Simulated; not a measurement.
# What other settings do to the phonons of (ZnO)2(SiC)2 [0001] superlattice, started as wurtzite

Aim: a phonon run on (ZnO)2(SiC)2 [0001] superlattice, started as wurtzite at the usual settings, then tests of other inputs against it.

Program: an electronic-structure code. Level of theory: DFT PBEsol, scalar-relativistic, plane waves, PAW. Results are calculated unless marked as measured.

The structure was built from a prototype and need not be the compound's stable phase.

## Step 1: Set-up

The structure is trigonal, space group P3m1 (No. 156). Conventional cell: a = 3.183 Å, b = 3.183 Å, c = 10.519 Å, α = 90.00°, β = 90.00°, γ = 120.00°. Nearest to C lie 4 Si at 1.83 to 1.96 Å. C has 1 Si at 1.83 Å and 3 Zn at 1.96 Å nearest. Nearest to O lie 4 Zn at 1.89 to 2.14 Å. O has 3 Si at 1.92 Å and 1 Zn at 2.31 Å nearest. Nearest to Si lie 1 C at 1.83 Å and 3 O at 1.92 Å. Si has 4 C at 1.83 to 1.96 Å nearest. Farther neighbours and most contacts between anions are not listed.

## Step 2: Zone-centre response

The cell comes from relaxations at this level that are not shown. The zone centre is the only wavevector solved here; it holds the modes that light can see, as far as symmetry allows. No field response is asked, since the mesh shows no gap.

input.yaml reads:

```yaml
crystal:
  lattice:
    - [3.1834761031, 0.0, 0.0]
    - [-1.5917380516, 2.7569711776, 0.0]
    - [0.0, 0.0, 10.5192966978]
  atoms:
    - { symbol: C, position: [0.3333333333, 0.6666666667, 0.6847313817] }
    - { symbol: C, position: [0.6666666667, 0.3333333333, 0.924444723] }
    - { symbol: O, position: [0.3333333333, 0.6666666667, 0.1941217203] }
    - { symbol: O, position: [0.6666666667, 0.3333333333, 0.4575745324] }
    - { symbol: Si, position: [0.3333333333, 0.6666666667, 0.5107254654] }
    - { symbol: Si, position: [0.6666666667, 0.3333333333, 0.7505912883] }
    - { symbol: Zn, position: [0.3333333333, 0.6666666667, -0.0097151279] }
    - { symbol: Zn, position: [0.6666666667, 0.3333333333, 0.2375260168] }
kpoints:
  mp_grid: { grid: [12, 12, 4] }
hamiltonian:
  xc: pbesol
scf:
  occupations: { method: methfessel_paxton, width: 0.2 }
output:
  eigenvalues: true
phonons:
  method: dfpt
```

On the command line:

```bash
> dft run input.yaml --threads 8 --pin off --max-ram 14336MiB --backend cpu --events-out ev --progress --plain --runs-dir out
```

Numbers of over 12 decimals in the logs are rounded to 6 here.

Log:

```text
Engine: dft, aarch64-unknown-linux-gnu
Pseudopotentials: kind: paw
Pseudopotential: C, paw, valence charge 4, recommended cutoff 420 eV (normal), C.paw
Pseudopotential: O, paw, valence charge 6, recommended cutoff 420 eV (normal), O.paw
Pseudopotential: Si, paw, valence charge 4, recommended cutoff 420 eV (normal), Si.paw
Pseudopotential: Zn, paw, valence charge 12, recommended cutoff 420 eV (normal), Zn.paw
Functional definition: PBEsol
  exchange = pbesol_x
  correlation = pbesol_c
Crystal: 8 atoms, lattice volume = 92.325 Å³
Basis set: ecut = 420 eV, 1799 PW (Γ), exchange–correlation on 48×48×144 points (8 copies of the dense FFT grid, shifted against one another)
Bands: 34, of which v1, the nominal top of the filled ones, is band 26 counted from 1 (25 counted from 0)
Symmetry: 6 space group operations
k-points: 164 of 576 (irreducible under 2 space group operations, time reversal used)
Non-local potential: C, projectors of the file, l = 0: 2, l = 1: 2, l = 2: 1
Non-local potential: O, projectors of the file, l = 0: 2, l = 1: 2, l = 2: 1
Non-local potential: Si, projectors of the file, l = 0: 2, l = 1: 2, l = 2: 2
Non-local potential: Zn, projectors of the file, l = 0: 2, l = 1: 2, l = 2: 3, l = 3: 1
PAW form: soft (Blöchl's): semilocal exchange-correlation on the pseudo side does not see the compensation charge
PAW frozen core: C, regenerated for the run's functional, and the local potential with it (the file was generated under x = pbe(κ = 0.804, μ = 0.219515), c = pbe(β = 0.066725))
PAW frozen core: O, regenerated for the run's functional, and the local potential with it (the file was generated under x = pbe(κ = 0.804, μ = 0.219515), c = pbe(β = 0.066725))
PAW frozen core: Si, regenerated for the run's functional, and the local potential with it (the file was generated under x = pbe(κ = 0.804, μ = 0.219515), c = pbe(β = 0.066725))
PAW frozen core: Zn, regenerated for the run's functional, and the local potential with it (the file was generated under x = pbe(κ = 0.804, μ = 0.219515), c = pbe(β = 0.066725))
PAW one-centre angular grid: C, 110 points (default); XC on 64 Gauss nodes
PAW one-centre angular grid: O, 110 points (default); XC on 64 Gauss nodes
PAW one-centre angular grid: Si, 110 points (default); XC on 64 Gauss nodes
PAW one-centre angular grid: Zn, 590 points (default); XC on 64 Gauss nodes
Initial density: superposition of atomic densities (neutral atoms: chi_scale 0, normalization atom), corrected by the library's trained network
Initial wavefunctions: pseudopotential atomic-orbital guess
Functional: x = pbesol(κ = 0.804, μ = 0.123457), c = pbesol(β = 0.046)
SCF iter   1: F=—  HF=-9417.564918 eV  |F-HF|=—  |Δ(HF+E_count)|=         —  Δρ=1.49e-2  dr2=3.04e-1  ethr=1.77e-3  ⟨swp⟩=6.0  Hψ=25768  notcnv=0
preconditioner: auto → Kerker (q_TF=auto, 2.479 Å⁻¹)  [metal: Δε(μ)=0.031 eV  Ē_g=11.521 eV  σ=0.200 eV  W_gap=0.13  n_scr=26 (ndim 8)  ℏωp=27.9 eV  f_vac=0.001  D(μ)=2.76/eV (n_scr^D=12)]
SCF iter   2: F=—  HF=-9417.521483 eV  |F-HF|=—  |Δ(HF+E_count)|=   4.34e-2  S|Δr|=    0.00e0  Δρ=6.11e-3  dr2=5.89e-2  ethr=5.84e-4  ⟨swp⟩=1.0  Hψ=6888  notcnv=0
SCF iter   3: F=—  HF=-9417.511435 eV  |F-HF|=—  |Δ(HF+E_count)|=   1.00e-2  S|Δr|=    0.00e0  Δρ=2.59e-3  dr2=6.85e-3  ethr=1.13e-4  ⟨swp⟩=2.1  Hψ=8599  notcnv=0
SCF iter   4: F=—  HF=-9417.509543 eV  |F-HF|=—  |Δ(HF+E_count)|=   1.89e-3  S|Δr|=    0.00e0  Δρ=1.01e-3  dr2=2.08e-3  ethr=1.32e-5  ⟨swp⟩=2.0  Hψ=8090  notcnv=0
SCF iter   5: F=—  HF=-9417.509251 eV  |F-HF|=—  |Δ(HF+E_count)|=   2.92e-4  S|Δr|=    0.00e0  Δρ=3.73e-4  dr2=2.80e-4  ethr=4.01e-6  ⟨swp⟩=2.4  Hψ=8135  notcnv=0
SCF iter   6: F=—  HF=-9417.509216 eV  |F-HF|=—  |Δ(HF+E_count)|=   3.47e-5  S|Δr|=    0.00e0  Δρ=1.44e-4  dr2=5.38e-5  ethr=5.38e-7  ⟨swp⟩=2.1  Hψ=7520  notcnv=0
SCF iter   7: F=—  HF=-9417.509219 eV  |F-HF|=—  |Δ(HF+E_count)|=   2.60e-6  S|Δr|=    0.00e0  Δρ=1.47e-4  dr2=3.71e-5  ethr=1.03e-7  ⟨swp⟩=2.0  Hψ=8608  notcnv=0
SCF iter   8: F=—  HF=-9417.509208 eV  |F-HF|=—  |Δ(HF+E_count)|=   1.04e-5  S|Δr|=    0.00e0  Δρ=4.25e-5  dr2=1.38e-5  ethr=7.14e-8  ⟨swp⟩=2.0  Hψ=8163  notcnv=0
SCF iter   9: F=—  HF=-9417.509207 eV  |F-HF|=—  |Δ(HF+E_count)|=   1.46e-6  S|Δr|=    0.00e0  Δρ=2.10e-5  dr2=3.64e-6  ethr=2.66e-8  ⟨swp⟩=1.4  Hψ=5602  notcnv=0
SCF iter  10: F=—  HF=-9417.509207 eV  |F-HF|=—  |Δ(HF+E_count)|=   3.80e-8  S|Δr|=    0.00e0  Δρ=1.08e-5  dr2=7.72e-7  ethr=7.00e-9  ⟨swp⟩=1.6  Hψ=5415  notcnv=0
SCF iter  11: F=—  HF=-9417.509207 eV  |F-HF|=—  |Δ(HF+E_count)|=   7.93e-8  S|Δr|=    0.00e0  Δρ=6.11e-6  dr2=1.41e-7  ethr=1.48e-9  ⟨swp⟩=2.7  Hψ=8467  notcnv=0
SCF iter  12: F=—  HF=-9417.509207 eV  |F-HF|=—  |Δ(HF+E_count)|=   1.09e-8  S|Δr|=    0.00e0  Δρ=1.78e-6  dr2=9.14e-9  ethr=2.71e-10  ⟨swp⟩=2.1  Hψ=6523  notcnv=0
SCF iter  13: F=—  HF=-9417.509207 eV  |F-HF|=—  |Δ(HF+E_count)|=  9.35e-10  S|Δr|=    0.00e0  Δρ=7.09e-7  dr2=1.05e-9  ethr=1.76e-11  ⟨swp⟩=2.0  Hψ=8453  notcnv=0
SCF iter  14: F=—  HF=-9417.509207 eV  |F-HF|=—  |Δ(HF+E_count)|=  1.31e-10  S|Δr|=    0.00e0  Δρ=8.30e-7  dr2=5.21e-10  ethr=2.02e-12  ⟨swp⟩=2.0  Hψ=8870  notcnv=0
SCF iter  15: F=—  HF=-9417.509207 eV  |F-HF|=—  |Δ(HF+E_count)|=  2.00e-10  S|Δr|=    0.00e0  Δρ=2.63e-7  dr2=8.17e-11  ethr=1.00e-12  ⟨swp⟩=2.0  Hψ=8483  notcnv=0
SCF iter  16: F=—  HF=-9417.509207 eV  |F-HF|=—  |Δ(HF+E_count)|=  3.64e-12  S|Δr|=    0.00e0  Δρ=8.17e-8  dr2=1.11e-11  ethr=1.00e-12  ⟨swp⟩=1.0  Hψ=5204  notcnv=0
SCF iter  17: F=-9417.509207 eV  HF=-9417.509207 eV  |F-HF|=3.64e-12  |Δ(HF+E_count)|=    0.00e0  S|Δr|=    0.00e0  Δρ=2.43e-8  dr2=1.48e-12  ethr=1.00e-12  ⟨swp⟩=10.0  Hψ=27910  notcnv=0
SCF 1 converged in 17 iterations: F = -9417.509207 eV  dr2 = 1.48e-12
  greatest PAW one-centre occupation: 0.987 electrons in one spin orbital (limit 2), on the Zn atom at site 7 (counted from 0), in its partial waves of l = 2
DFPT response loops at Γ: preconditioner auto → Kerker (q_TF=auto, 2.479 Å⁻¹) (partly filled bands, converged f_vac=0.001); β = 1.00, the filter's whole step (`scf.mixing.beta` (0.50) is not read by the response loops under this deck's `scf.mixing.preconditioner`; to damp them name `kerker` or `kerker_dos`, under which they read `scf.mixing.beta`, and type it under 1.00, their step now; both keys bind the ground state too); Broyden in place of MSR1
SCF converged after 17 iterations
Stability not checked: this state was not tested for a lower state beside it, because cold or Methfessel-Paxton smearing, or corrected tetrahedra, fill the levels in a way that the test cannot read (fill_not_monotonic; see scf.lower_state_search)
Free energy (F): -9417.509207 eV
Harris-Foulkes:  -9417.509207 eV  (|F-HF|=3.64e-12)
Internal energy: -9417.502366 eV  (E = F + TS)
E sigma→0 (E₀):  -9417.507497 eV
Entropy (-TS):   -0.006841 eV (-0.855 meV/atom)
Fermi energy:    9.531310 eV
Step filling:    the computed levels leave a gap of 0.0000 eV = 0.0 smearing widths at the electron count; against every level under it full and every level over it empty, smearing changes F+E_penalty+E_count by -2.244 meV and its σ→0 estimate by -0.534 meV
--- Per-component energies (eV) ---
  E_band       = 101.717420
  E_kinetic    = 873.493536
  E_local      = -5696.606550  (includes V_loc(G=0)·N_el)
  E_nonlocal   = 1431.006562
  E_hartree    = 2439.147251
  E_xc         = -623.630010
  E_vxc        = -506.862575  (∫ρ·V_xc dr)
  E_paw        = -5071.948115  (= ΣΔE_a)
  E_vpaw       = -877.612012  (= ΣTr[D̂ρ^β])
  E_aug_tail   = 0.003966  (compensation charges beyond the density's cutoff)
  E_ewald      = -2770.739613
  E_core_change = 1.770608  (= ΣΔE_core)
  E_smearing   = -0.006841  (= −TS)
  E_closure    = 0.000000  (closes the sum)
  Σ components = -9417.509207   (vs F -9417.509207, Δ=0.00e0)
--- Band table (eV; the first three rows and the last of 164) ---
  k-point 0: bands = [... 22 lower, 7.5018, 7.5018, 7.6202, 10.4470, 10.9439, 10.9439, 13.1257, 14.0433, ... 4 higher]
  k-point 1: bands = [... 22 lower, 7.5042, 7.5042, 8.0285, 10.3599, 10.9438, 10.9438, 13.0789, 14.0415, ... 4 higher]
  k-point 2: bands = [... 22 lower, 7.5065, 7.5065, 8.2822, 10.2643, 10.9437, 10.9437, 13.0422, 14.0396, ... 4 higher]
  k-point 163: bands = [... 22 lower, 5.2299, 6.6440, 7.3606, 7.8039, 11.0174, 11.2128, 13.2591, 13.8656, ... 4 higher]
--- Phonons (Γ-DFPT): 16 representative perturbations + reference, on 164 of 576 k-points (Σ response iterations 59) ---
  k mesh reduced under 2 symmetry operations, with k and −k counted as one. Each operation leaves every solved perturbation unchanged. A smaller set is not used because it would not reduce the number of displacements times k-points to solve
  ASR residual: 5.734e-5 → 0.000e0 eV/Å²; symmetrization residual: 3.674e-5 eV/Å²
  ASR residual per site (eV/Å²): 3.38e-5 1.17e-5 1.27e-5 2.42e-5 7.65e-6 5.73e-5 2.90e-5 2.68e-5
  Γ frequencies (cm⁻¹): 0.00 0.00 0.00 62.88 62.88 101.48 101.48 119.81 190.01 190.01 198.09 210.72 210.72 298.59 363.83 501.30 515.29 515.29 548.12 548.12 615.54 615.54 812.67 825.45
  non-analytic LO–TO correction: not included (Born effective charges unavailable; polar crystals: no LO–TO splitting at Γ)
```

Elapsed: 3.8 min, on 8 threads of Arm Neoverse N1, shared host; peak memory 2.1 GiB.

Numbers from this step:

```
volume per atom                                         : 11.54 Å³
gap on the k-mesh                                       : 0 eV
sum-rule residual before enforcement                    : 5.73e-5 eV/Å²
point group                                             : 3m
highest optical mode at the zone centre (no LO-TO term) : 825.5 cm⁻¹
lowest optical zone-centre mode                         : 62.88 cm⁻¹
```

Patterns of degenerate modes are one choice out of their space. The modes at Γ (shares of kinetic energy by element, %):

```
mode  frequency (cm⁻¹)  symmetry  C %  O %  Si %  Zn %
   1               0.0  acoustic   10   13    23    54
   2               0.0  acoustic   10   13    23    54
   3               0.0  acoustic   10   13    23    54
   4              62.9         E    4   16    28    52
   5              62.9         E    4   16    28    52
   6             101.5         E    8    7    28    57
   7             101.5         E    8    7    28    57
   8             119.8        A1    9    6    22    63
   9             190.0         E   17    0    77     6
  10             190.0         E   17    0    77     6
  11             198.1        A1    2   12     9    77
  12             210.7         E    1   82    16     0
  13             210.7         E    1   82    16     0
  14             298.6        A1    2   89     8     1
  15             363.8        A1    9   56    31     4
  16             501.3        A1   15   22    62     0
  17             515.3         E    2   80     0    18
  18             515.3         E    2   80     0    18
  19             548.1         E   86    2     0    12
  20             548.1         E   86    2     0    12
  21             615.5         E   72    0    28     0
  22             615.5         E   72    0    28     0
  23             812.7        A1   76    0    24     0
  24             825.5        A1   79    0    21     0
```

Displacements in mode 5 (62.9 cm⁻¹), the largest set to 1:
```
C1  -0.65  0.03  0.00
C2  -0.25  0.01  0.00
O3   0.95 -0.04  0.00
O4  -0.63  0.03  0.00
Si5 -0.95  0.04  0.00
Si6 -0.62  0.03  0.00
Zn7 -0.24  0.01  0.00
Zn8  1.00 -0.04  0.00
```

Displacements in mode 10 (190.0 cm⁻¹), the largest set to 1:
```
C1   0.90  0.03  0.00
C2  -0.09  0.00  0.00
O3   0.00  0.00  0.00
O4   0.01  0.00  0.00
Si5 -0.79 -0.03  0.00
Si6  1.00  0.04  0.00
Zn7 -0.23 -0.01  0.00
Zn8 -0.01  0.00  0.00
```

Before it was imposed, the acoustic sum rule was missed by 5.7e-5 eV/Å². Small misses are needed for a sound result but don't prove that mesh and cutoff are converged. The lowest optical mode is real, 62.9 cm⁻¹.

## Step 3: Test: another q mesh

The change under test: another q mesh. The response couples k to k + q. Against the base run the input also has a cap on SCF iterations.

Edit input.yaml of step 2 so:

```diff
@@ -20,2 +20,3 @@
   occupations: { method: methfessel_paxton, width: 0.2 }
+  max_iter: 70
 output:
@@ -24 +25,9 @@
   method: dfpt
+  qmesh: [5, 5, 3]
+  temperatures: { t_max: 1000, t_step: 50 }
+  qpath:
+    path:
+      - [[0.0, 0.0, 0.0], [0.5, 0.0, 0.0], [0.33333333, 0.33333333, 0.0], [0.0, 0.0, 0.0], [0.0, 0.0, 0.5], [0.5, 0.0, 0.5], [0.33333333, 0.33333333, 0.5], [0.0, 0.0, 0.5]]
+      - [[0.5, 0.0, 0.5], [0.5, 0.0, 0.0]]
+      - [[0.33333333, 0.33333333, 0.5], [0.33333333, 0.33333333, 0.0]]
+    npoints: 10
```

Log:

```text
Warning: phonons: the dynamical matrix that this run interpolates holds no multipole term above the dipole-dipole one, and a site of this crystal is no centre of inversion, so its interpolated transverse optical and acoustic branches and sound speeds can stay off near Gamma, and the density of states and the thermodynamics with them. What a run solves at a wave vector of phonons.qpoints, Gamma apart, where the deck admits one, is free of this, and under fd what a larger phonons.supercell samples
Warning: the 12x12x4 k mesh does not hold 74 of the 75 requested q, among them q = (0, 0, 0.333333) of phonons.qmesh (the mesh's divisions times q: (0, 0, 1.333333)), which it misses, and the deck smears. If the converged state has partly filled bands (fractional occupations, or a band filled at one k or k + q and empty at another: a metal; a gapped crystal whose smearing reaches a band edge, as Fermi-Dirac does for a gap under about twenty widths; or one whose k mesh leaves the Fermi level beyond a band edge at some k + q) the run will refuse this, after the SCF or at the pair pass of the first q whose k + q partners show such bands. [rest of the remark cut]
Warning: the 12x12x4 k mesh does not hold 74 of the 75 requested q, among them q = (0, 0, 0.333333) of phonons.qmesh (the mesh's divisions times q: (0, 0, 1.333333)), which it misses. Where each spin channel of the converged state fills one whole number of bands, its own, at every k and k + q (a gapped crystal under scf.occupations.method: fixed, without spin polarisation, is such a state), the run solves such a q al [...]
Engine: dft, aarch64-unknown-linux-gnu
Pseudopotentials: kind: paw
Pseudopotential: C, paw, valence charge 4, recommended cutoff 420 eV (normal), C.paw
Pseudopotential: O, paw, valence charge 6, recommended cutoff 420 eV (normal), O.paw
Pseudopotential: Si, paw, valence charge 4, recommended cutoff 420 eV (normal), Si.paw
Pseudopotential: Zn, paw, valence charge 12, recommended cutoff 420 eV (normal), Zn.paw
Functional definition: PBEsol
  exchange = pbesol_x
  correlation = pbesol_c
Crystal: 8 atoms, lattice volume = 92.325 Å³
Basis set: ecut = 420 eV (smoothed over ±3.0 %; plane waves to 437.0 eV, density to 1747.9 eV), 1931 PW (Γ), exchange–correlation on 48×48×144 points (8 copies of the dense FFT grid, shifted against one another)
Bands: 34, of which v1, the nominal top of the filled ones, is band 26 counted from 1 (25 counted from 0)
Symmetry: 6 space group operations
k-points: 164 of 576 (irreducible under 2 space group operations, time reversal used)
Non-local potential: C, projectors of the file, l = 0: 2, l = 1: 2, l = 2: 1
Non-local potential: O, projectors of the file, l = 0: 2, l = 1: 2, l = 2: 1
Non-local potential: Si, projectors of the file, l = 0: 2, l = 1: 2, l = 2: 2
[...]
SCF 2 converged in 5 iterations: F = -9417.508828 eV  dr2 = 5.34e-12
phonons: the bands overlap, so this run is a metal and interpolates without the dipole-dipole term. If the crystal is really an insulator or semiconductor, its LO-TO splitting is missing
DFPT response loops at Γ: preconditioner auto → Kerker (q_TF=auto, 2.479 Å⁻¹) (partly filled bands, converged f_vac=0.001); β = 1.00, the filter's whole step (`scf.mixing.beta` (0.50) is not read by the response loops under this deck's `scf.mixing.preconditioner`; to damp them name `kerker` or `kerker_dos`, under which they read `scf.mixing.beta`, and type it under 1.00, their step now; both keys bind the ground state too); Broyden in place of MSR1
Step failed. What follows is not a result of the run: it is the report of the last solve that finished, which converged after 17 SCF iterations.
Free energy (F): -9417.508828 eV
Harris-Foulkes:  -9417.508828 eV  (|F-HF|=1.82e-12)
Internal energy: -9417.501986 eV  (E = F + TS)
E sigma→0 (E₀):  -9417.507118 eV
Entropy (-TS):   -0.006843 eV (-0.855 meV/atom)
Fermi energy:    9.531308 eV
Step filling:    the computed levels leave a gap of 0.0000 eV = 0.0 smearing widths at the electron count; against every level under it full and every level over it empty, smearing changes F+E_penalty+E_count by -2.245 meV and its σ→0 estimate by -0.535 meV
--- Per-component energies (eV) ---
  E_band       = 101.717091
  E_kinetic    = 873.496615
  E_local      = -5696.607748  (includes V_loc(G=0)·N_el)
  E_nonlocal   = 1431.005519
  E_hartree    = 2439.148754
  E_xc         = -623.630860
  E_vxc        = -506.863686  (∫ρ·V_xc dr)
  E_paw        = -5071.949015  (= ΣΔE_a)
  E_vpaw       = -877.614839  (= ΣTr[D̂ρ^β])
  E_aug_tail   = 0.003755  (compensation charges beyond the density's cutoff)
  E_ewald      = -2770.739613
  E_core_change = 1.770608  (= ΣΔE_core)
  E_smearing   = -0.006843  (= −TS)
  E_closure    = -0.000000  (closes the sum)
  Σ components = -9417.508828   (vs F -9417.508828, Δ=0.00e0)
--- Band table (eV; the first three rows and the last of 164) ---
  k-point 0: bands = [... 22 lower, 7.5017, 7.5017, 7.6201, 10.4469, 10.9438, 10.9438, 13.1257, 14.0433, ... 4 higher]
  k-point 1: bands = [... 22 lower, 7.5043, 7.5043, 8.0285, 10.3600, 10.9439, 10.9439, 13.0789, 14.0415, ... 4 higher]
  k-point 2: bands = [... 22 lower, 7.5067, 7.5067, 8.2823, 10.2643, 10.9440, 10.9440, 13.0422, 14.0397, ... 4 higher]
  k-point 163: bands = [... 22 lower, 5.2299, 6.6439, 7.3606, 7.8039, 11.0173, 11.2128, 13.2591, 13.8656, ... 4 higher]
End of that report.
Error: the 12x12x4 k mesh cannot serve 74 of the 75 requested q, among them q = (0, 0, 0.333333) of phonons.qmesh (the mesh's divisions times q: (0, 0, 1.333333)), which it misses, and this state has partly filled bands (fractional occupations, or a band filled at one k or k + q and empty at another: a metal; a gapped crystal whose smearing reaches a band edge, as Fermi-Dirac does for a gap under about twenty widths; or one whose k mesh leaves the Fermi level beyond a band edge at some k + q). For such a state the DFPT dynamical matrix is right only where every k + q is again a mesh point; [rest of the remark cut]
```

Run time: 29 s. Hardware: 8 threads; peak memory 1.4 GiB.

The run ended with an error after its SCF cycle had converged; no result of it is taken.

The fault put into the input: a q mesh that the k mesh doesn't hold.

[end of part 1 of 2]

[Logs are printed without paths, hosts, clocks, repeated set-up lines and the standing remarks that a program may print on its own settings, such as how far it seeks lower states.]

[Hosts, paths, dates, database ids (printed as entryN), source tags and the programs' standing remarks are cut or masked in the printed files.]
